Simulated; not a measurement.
## Ga_Al (site 2) in Al3GaN4 (Pm): charge-transition levels and formation energies

Wanted: the transition levels of a antisite in Al3GaN4 (Pm), from a cell of 96 host atoms with 1 Al taken out and 1 Ga put in.

Method: place-levels on PBEsol runs: charge-transition levels and formation energies with image-charge correction and potential alignment at the atomic sites.

**1. Starting point**

The cell holds 96 atoms: 35 Al, 13 Ga and 48 N. Cell: a = 10.087 Å, b = 9.390 Å, c = 10.836 Å, α = 90.0°, β = 90.0°, γ = 90.0°. It derives from Al3GaN4 (space group Pm). Nearest the centre at fractional (0.501, 0.667, 0.666): Ga91 at 0.00 Å, N93 at 1.90 Å, N78 at 1.90 Å, N94 at 1.90 Å, N48 at 1.91 Å, Al89 at 3.10 Å, Al73 at 3.10 Å, Ga92 at 3.10 Å.

Known beforehand: the electronic dielectric constant, (4.99, 4.79, 4.80), and the static one, (9.98, 8.63, 8.67), computed on the host (DFPT, PBEsol).

The cell's shortest repeat is 9.4 Å.

**2. The runs of each charge state**

Levels follow from differences of total energies between charge states, each relaxed by itself.

Random displacements of about 0.05 Å break the site symmetry at the start, so that the relaxation can reach a distorted minimum if there is one. Forces are taken at one point at (¼, ¼, ¼). The cell holds 1 electron more than the neutral one, with a uniform background that keeps it neutral on the whole. The electron count is odd, so at least one spin is unpaired; this run locks the moment at 1 μB.

The sampling was tested on the host first: at the k-points planned (1x1x1 shifted 0.25 0.25 0.25) its energy lies 0.000 eV an atom from the dense-mesh value, under the bound of 0.02 eV set for this test; that bounds the host's error, not the defect's.

One state's input; the others differ in charge, spin, start and seed, and in occupations where the table says so.

File qm1_M1.relax/input.yaml:

```yaml
crystal:
  lattice:
    - [10.08692036, 0.0, 0.00025278]
    - [0.0, 9.39015678, 0.0]
    - [-0.00644816, 0.0, 10.83601904]
  atoms:
    - { symbol: Al, position: [0.25011429, 0.16666667, 0.08366547] }
    - { symbol: Al, position: [0.00045975, 0.16666667, 0.41740262] }
    - { symbol: Al, position: [0.00054363, 0.0, 0.16584607] }
    - { symbol: Ga, position: [0.24970976, 0.0, 0.33310101] }
    - { symbol: "N", position: [0.05558729, 0.0, 0.33316331] }
    - { symbol: "N", position: [0.06122767, 0.16666667, 0.08357752] }
    - { symbol: "N", position: [0.31256195, 0.16666667, 0.42009678] }
    - { symbol: "N", position: [0.31159516, 0.0, 0.16314772] }
    - { symbol: Al, position: [0.25011429, 0.16666667, 0.58366547] }
    - { symbol: Al, position: [0.00045975, 0.16666667, 0.91740262] }
    - { symbol: Al, position: [0.00054363, 0.0, 0.66584607] }
    - { symbol: Ga, position: [0.24970976, 0.0, 0.83310101] }
    - { symbol: "N", position: [0.05558729, 0.0, 0.83316331] }
    - { symbol: "N", position: [0.06122767, 0.16666667, 0.58357752] }
    - { symbol: "N", position: [0.31256195, 0.16666667, 0.92009678] }
    - { symbol: "N", position: [0.31159516, 0.0, 0.66314772] }
    - { symbol: Al, position: [0.25011429, 0.5, 0.08366547] }
    - { symbol: Al, position: [0.00045975, 0.5, 0.41740262] }
    - { symbol: Al, position: [0.00054363, 0.33333333, 0.16584607] }
    - { symbol: Ga, position: [0.24970976, 0.33333333, 0.33310101] }
    - { symbol: "N", position: [0.05558729, 0.33333333, 0.33316331] }
    - { symbol: "N", position: [0.06122767, 0.5, 0.08357752] }
    - { symbol: "N", position: [0.31256195, 0.5, 0.42009678] }
    - { symbol: "N", position: [0.31159516, 0.33333333, 0.16314772] }
    - { symbol: Al, position: [0.25011429, 0.5, 0.58366547] }
    - { symbol: Al, position: [0.00045975, 0.5, 0.91740262] }
    - { symbol: Al, position: [0.00054363, 0.33333333, 0.66584607] }
    - { symbol: Ga, position: [0.24970976, 0.33333333, 0.83310101] }
    - { symbol: "N", position: [0.05558729, 0.33333333, 0.83316331] }
    - { symbol: "N", position: [0.06122767, 0.5, 0.58357752] }
    - { symbol: "N", position: [0.31256195, 0.5, 0.92009678] }
    - { symbol: "N", position: [0.31159516, 0.33333333, 0.66314772] }
    - { symbol: Al, position: [0.25011429, 0.83333333, 0.08366547] }
    - { symbol: Al, position: [0.00045975, 0.83333333, 0.41740262] }
    - { symbol: Al, position: [0.00054363, 0.66666667, 0.16584607] }
    - { symbol: Ga, position: [0.24970976, 0.66666667, 0.33310101] }
    - { symbol: "N", position: [0.05558729, 0.66666667, 0.33316331] }
    - { symbol: "N", position: [0.06122767, 0.83333333, 0.08357752] }
    - { symbol: "N", position: [0.31256195, 0.83333333, 0.42009678] }
    - { symbol: "N", position: [0.31159516, 0.66666667, 0.16314772] }
    - { symbol: Al, position: [0.25011429, 0.83333333, 0.58366547] }
    - { symbol: Al, position: [0.00045975, 0.83333333, 0.91740262] }
    - { symbol: Al, position: [0.00054363, 0.66666667, 0.66584607] }
    - { symbol: Ga, position: [0.24970976, 0.66666667, 0.83310101] }
    - { symbol: "N", position: [0.05558729, 0.66666667, 0.83316331] }
    - { symbol: "N", position: [0.06122767, 0.83333333, 0.58357752] }
    - { symbol: "N", position: [0.31256195, 0.83333333, 0.92009678] }
    - { symbol: "N", position: [0.31159516, 0.66666667, 0.66314772] }
    - { symbol: Al, position: [0.75011429, 0.16666667, 0.08366547] }
    - { symbol: Al, position: [0.50045975, 0.16666667, 0.41740262] }
    - { symbol: Al, position: [0.50054363, 0.0, 0.16584607] }
    - { symbol: Ga, position: [0.74970976, 0.0, 0.33310101] }
    - { symbol: "N", position: [0.55558729, 0.0, 0.33316331] }
    - { symbol: "N", position: [0.56122767, 0.16666667, 0.08357752] }
    - { symbol: "N", position: [0.81256195, 0.16666667, 0.42009678] }
    - { symbol: "N", position: [0.81159516, 0.0, 0.16314772] }
    - { symbol: Al, position: [0.75011429, 0.16666667, 0.58366547] }
    - { symbol: Al, position: [0.50045975, 0.16666667, 0.91740262] }
    - { symbol: Al, position: [0.50054363, 0.0, 0.66584607] }
    - { symbol: Ga, position: [0.74970976, 0.0, 0.83310101] }
    - { symbol: "N", position: [0.55558729, 0.0, 0.83316331] }
    - { symbol: "N", position: [0.56122767, 0.16666667, 0.58357752] }
    - { symbol: "N", position: [0.81256195, 0.16666667, 0.92009678] }
    - { symbol: "N", position: [0.81159516, 0.0, 0.66314772] }
    - { symbol: Al, position: [0.75011429, 0.5, 0.08366547] }
    - { symbol: Al, position: [0.50045975, 0.5, 0.41740262] }
    - { symbol: Al, position: [0.50054363, 0.33333333, 0.16584607] }
    - { symbol: Ga, position: [0.74970976, 0.33333333, 0.33310101] }
    - { symbol: "N", position: [0.55558729, 0.33333333, 0.33316331] }
    - { symbol: "N", position: [0.56122767, 0.5, 0.08357752] }
    - { symbol: "N", position: [0.81256195, 0.5, 0.42009678] }
    - { symbol: "N", position: [0.81159516, 0.33333333, 0.16314772] }
    - { symbol: Al, position: [0.75011429, 0.5, 0.58366547] }
    - { symbol: Al, position: [0.50045975, 0.5, 0.91740262] }
    - { symbol: Al, position: [0.50054363, 0.33333333, 0.66584607] }
    - { symbol: Ga, position: [0.74970976, 0.33333333, 0.83310101] }
    - { symbol: "N", position: [0.55558729, 0.33333333, 0.83316331] }
    - { symbol: "N", position: [0.56122767, 0.5, 0.58357752] }
    - { symbol: "N", position: [0.81256195, 0.5, 0.92009678] }
    - { symbol: "N", position: [0.81159516, 0.33333333, 0.66314772] }
    - { symbol: Al, position: [0.75011429, 0.83333333, 0.08366547] }
    - { symbol: Al, position: [0.50045975, 0.83333333, 0.41740262] }
    - { symbol: Al, position: [0.50054363, 0.66666667, 0.16584607] }
    - { symbol: Ga, position: [0.74970976, 0.66666667, 0.33310101] }
    - { symbol: "N", position: [0.55558729, 0.66666667, 0.33316331] }
    - { symbol: "N", position: [0.56122767, 0.83333333, 0.08357752] }
    - { symbol: "N", position: [0.81256195, 0.83333333, 0.42009678] }
    - { symbol: "N", position: [0.81159516, 0.66666667, 0.16314772] }
    - { symbol: Al, position: [0.75011429, 0.83333333, 0.58366547] }
    - { symbol: Al, position: [0.50045975, 0.83333333, 0.91740262] }
    - { symbol: Ga, position: [0.50054363, 0.66666667, 0.66584607] }
    - { symbol: Ga, position: [0.74970976, 0.66666667, 0.83310101] }
    - { symbol: "N", position: [0.55558729, 0.66666667, 0.83316331] }
    - { symbol: "N", position: [0.56122767, 0.83333333, 0.58357752] }
    - { symbol: "N", position: [0.81256195, 0.83333333, 0.92009678] }
    - { symbol: "N", position: [0.81159516, 0.66666667, 0.66314772] }
  host:
    repeats: [2, 3, 2]
    atoms:
      - { symbol: Al, position: [0.50022857, 0.5, 0.16733093] }
      - { symbol: Al, position: [0.00091951, 0.5, 0.83480524] }
      # ... 6 more atoms of the perfect host
total_charge: -1
basis:
  ecutwfc: 420
  xc_grid: 2
hamiltonian:
  xc: pbesol
kpoints:
  mp_grid: { grid: [1, 1, 1], shift: [0.25, 0.25, 0.25] }
magnetization:
  spin_polarized: true
  initial_magnetization: 1
  spin_locking: { lock_magnetization: hard }
scf:
  occupations: { method: fixed }
  max_iter: 100
output:
  forces: true
  charged_corrections:
    epsilon: [4.99, 4.79, 4.8]
    static_epsilon: [9.98, 8.63, 8.67]
    defect_position: [0.500544, 0.666667, 0.665846]
relax:
  f_tol: 0.02
  max_steps: 80
  random_displacement: { amplitude: 0.05, seed: 3519 }
checkpoint:
  write: "../qm1_M1.relax.run"
  compress: false
  write_wavefunctions: true
  write_every: 100000
```

The run is started by

```
$ dft run input.yaml --threads 4 --pin off --max-ram 7536MiB --backend cpu --events-out ev --progress --plain --runs-dir out
```

Defect states can disperse in a cell of this size, so the energy is taken again at a 2×2×2 shifted mesh, on the relaxed structure.

The run of this state that the levels use, under PBEsol:

File qm1_M1.point/input.yaml:

```yaml
crystal:
  checkpoint: "../qm1_M1.relax.run"
  host: checkpoint
total_charge: -1
basis:
  ecutwfc: 420
  xc_grid: 2
hamiltonian:
  xc: pbesol
kpoints:
  mp_grid: { grid: [2, 2, 2], shift: [0.5, 0.5, 0.5] }
magnetization:
  spin_polarized: true
  initial_magnetization: 1
  spin_locking: { lock_magnetization: hard }
scf:
  occupations: { method: fermi_dirac, width: 0.01 }
  max_iter: 100
output:
  forces: true
  eigenvalues: true
  charged_corrections:
    epsilon: [4.99, 4.79, 4.8]
    static_epsilon: [9.98, 8.63, 8.67]
    defect_position: [0.500544, 0.666667, 0.665846]
  eigenstates: { localisation: true }
  populations: true
  efg: {}
  band_densities: [{ bands: [v1, v1] }, { bands: [c1, c1] }]
  write_density: true
  write_potential: true
  volumetric_format: npy
checkpoint:
  read: "../qm1_M1.relax.run"
  write: "../qm1_M1.point.run"
  compress: false
  write_wavefunctions: false
  write_every: 100000
```

Relaxations under PBEsol at one point at (¼, ¼, ¼); times on 4 threads of Arm Neoverse V1, shared host:

| charge | moment (μB) | occupations | outcome | steps | largest displacement against the far atoms (Å) | time |
| --- | --- | --- | --- | --- | --- | --- |
| −1 | 1 | fixed | converged | 5 | 0.06 | 3.6 min |
| 0 | 0 | fixed | converged | 5 | 0.06 | 1.7 min |
| +1 | 1 | fixed | converged | 7 | 0.06 | 5.9 min |

Single points under PBEsol at a 2×2×2 shifted mesh; times on 4 threads of Arm Neoverse V1, shared host:

| charge | moment (μB) | occupations | outcome | time |
| --- | --- | --- | --- | --- |
| −1 | 1 | fermi-dirac | converged | 6 min |
| 0 | 0 | fermi-dirac | converged | 2.9 min |
| +1 | 1 | fermi-dirac | converged | 6 min |

Distances (Å) from Ga91 to the nearest atoms after relaxation with PBEsol:

| charge | moment (μB) | 1. | 2. | 3. | 4. | 5. | 6. |
| --- | --- | --- | --- | --- | --- | --- | --- |
| −1 | 1 | N 1.95 | N 1.95 | N 1.95 | N 1.95 | Al 3.11 | Al 3.11 |
| 0 | 0 | N 1.94 | N 1.95 | N 1.95 | N 1.95 | Al 3.11 | Al 3.11 |
| +1 | 1 | N 1.94 | N 1.95 | N 1.95 | N 1.95 | Al 3.11 | Ga 3.11 |

**3. Levels against the band edges, PBEsol**

A charged cell interacts with its images and the background, and its potential has another zero than the host's. place-levels removes the first by a point-charge model, screened by the static dielectric constant since the ions have relaxed around the charge, and the second by comparing potentials at atoms far from the defect.

The host is a run of the defect-free crystal in the same cutoffs, grids and k-points, so that basis and sampling errors cancel in part in the differences. Its band edges come from a run of the primitive cell that searches the zone for them. The host is run in a cell of 48 atoms on a matching mesh. Chemical potentials are energies per atom of Al (fcc) and Ga (alpha-Ga (Cmce)), run with the same functional and cutoff.

File levels.point.yaml:

```yaml
host:
  run: host.point.run
  levels_from: { run: edges.point.run }
states: [qm1_M1.point.run, q0.point.run, qp1_M1.point.run]
geometry_from:
  qm1_M1.point.run: qm1_M1.relax.run
  q0.point.run: q0.relax.run
  qp1_M1.point.run: qp1_M1.relax.run
  host.point.run: host.relax.run
chemical_potentials:
  Al:
    energy: -524.553864
    dataset: <sha256 of the dataset>
  Ga:
    energy: -3743.200989
    dataset: "<sha256 of the dataset>"
epsilon: [4.99, 4.79, 4.8]
static_epsilon: [9.98, 8.63, 8.67]
vertical:
  - { from: qm1_M1.point.run, to: qm1_M1.point_neutral.run }
  - { from: qp1_M1.point.run, to: qp1_M1.point_neutral.run }
```

The run is started by

```
$ dft place-levels levels.point.yaml -- --threads 4 --pin off --max-ram 7536MiB
```

Numbers of over 12 decimals in the logs are rounded to 6 here.

What it wrote:

```text
[... repeated set-up lines and file paths are left out, and long positions are rounded to six places ...]
(+1/0) 0.000 eV above the valence edge (-0.265 eV without the band-filling correction), 3.477 eV under the conduction edge
(0/-1) 3.496 eV above the valence edge (+4.374 eV without the band-filling correction), in the conduction band
formation energy of charge +1: +1.759 eV with the Fermi level at the valence edge
formation energy of charge 0: +1.759 eV with the Fermi level at the valence edge
formation energy of charge -1: +5.255 eV with the Fermi level at the valence edge
vertical -1 to 0: no energy, since no alignment is typed
  the change from vertical[0].from (qm1_M1.point.run) to vertical[0].to (qm1_M1.point_neutral.run): by its potential at epsilon [4.99, 4.79, 4.8] it stands at 0.486 0.666 0.648, with an rms radius of about 7.6 Å (4.3 4.1 4.7 Å across the planes of the cell's [...]
vertical +1 to 0: no energy, since no alignment is typed
  the change from vertical[1].from (qp1_M1.point.run) to vertical[1].to (qp1_M1.point_neutral.run): by its potential at epsilon [4.99, 4.79, 4.8] it stands at 0.639 0.661 0.727, with an rms radius of about 7.3 Å (4.2 4.1 4.3 Å across the planes of the cell's [...]
  edges by pbesol of host.levels_from (edges.point.run), its mesh sampled to repeats of 27.09 Å (the valence edge +0.128 eV and the conduction edge -0.782 eV from those of the host's own run), gap 3.477 eV; the host is sampled to repeats of 27.56 Å
  the defect's cells are sampled to repeats of 27.56 Å, like sampling
  charge +1: -85312.5652 eV with its correction of +0.201 eV, at epsilon [9.98, 8.63, 8.67], aligned at sites: -0.0206 eV, mean over 57 atomic sites at or beyond 4.70 Å from the defect at [0.5005, 0.6667, 0.6658], with +0.000000 for the charge's moments and [...]
  states[2] (qp1_M1.point.run): levels filled in part (TS 0.008 eV): its energy is of no whole electron's
  charge 0: +0.000 eV for its dipole among its images, +0.000 omitted
  charge -1: -85293.1097 eV with its correction of +0.079 eV, at epsilon [9.98, 8.63, 8.67], aligned at sites: +0.1430 eV, mean over 57 atomic sites at or beyond 4.70 Å from the defect at [0.5005, 0.6667, 0.6658], with +0.000000 for the charge's moments and [...]
  of states[2] (qp1_M1.point.run): it parts from the run at its places by a charge that spreads by about 4.1 Å along one vector (1.6 Å or more is wide), by its potential at epsilon [4.99, 4.79, 4.8], taken for that of held ions (one typed too small widens [...]
  of states[0] (qm1_M1.point.run): it parts from the run at its places by a charge that spreads by about 4.1 Å along one vector (1.6 Å or more is wide), by its potential at epsilon [4.99, 4.79, 4.8], taken for that of held ions (one typed too small widens [...]
  of vertical[0].from (qm1_M1.point.run): it parts from the run at its places by a charge that spreads by about 4.1 Å along one vector (1.6 Å or more is wide), by its potential at epsilon [4.99, 4.79, 4.8], taken for that of held ions (one typed too small [...]
  vertical[1].from (qp1_M1.point.run): levels filled in part (TS 0.008 eV): its energy is of no whole electron's
  of vertical[1].from (qp1_M1.point.run): it parts from the run at its places by a charge that spreads by about 4.1 Å along one vector (1.6 Å or more is wide), by its potential at epsilon [4.99, 4.79, 4.8], taken for that of held ions (one typed too small [...]
```

Elapsed: 0.47 s, on 4 threads of Arm Neoverse V1, shared host.

(Part 1 of 2 ends here.)

[Logs are printed without paths, hosts, clocks, repeated set-up lines and the standing remarks that a program may print on its own settings, such as how far it seeks lower states.]

[Hosts, paths, dates, database ids (printed as entryN), source tags and the programs' standing remarks are cut or masked in the printed files.]

[Where a table of states has a column of steps, it counts the stored structures, which are thinned; the runs took as many ionic steps or more.]

[A defect's name tells the site on which it was built; relaxed atoms can leave that site.]

[For some hosts the program warned that the k-mesh of the response run may be too coarse for force constants and the static dielectric constant; such warnings are not shown here.]
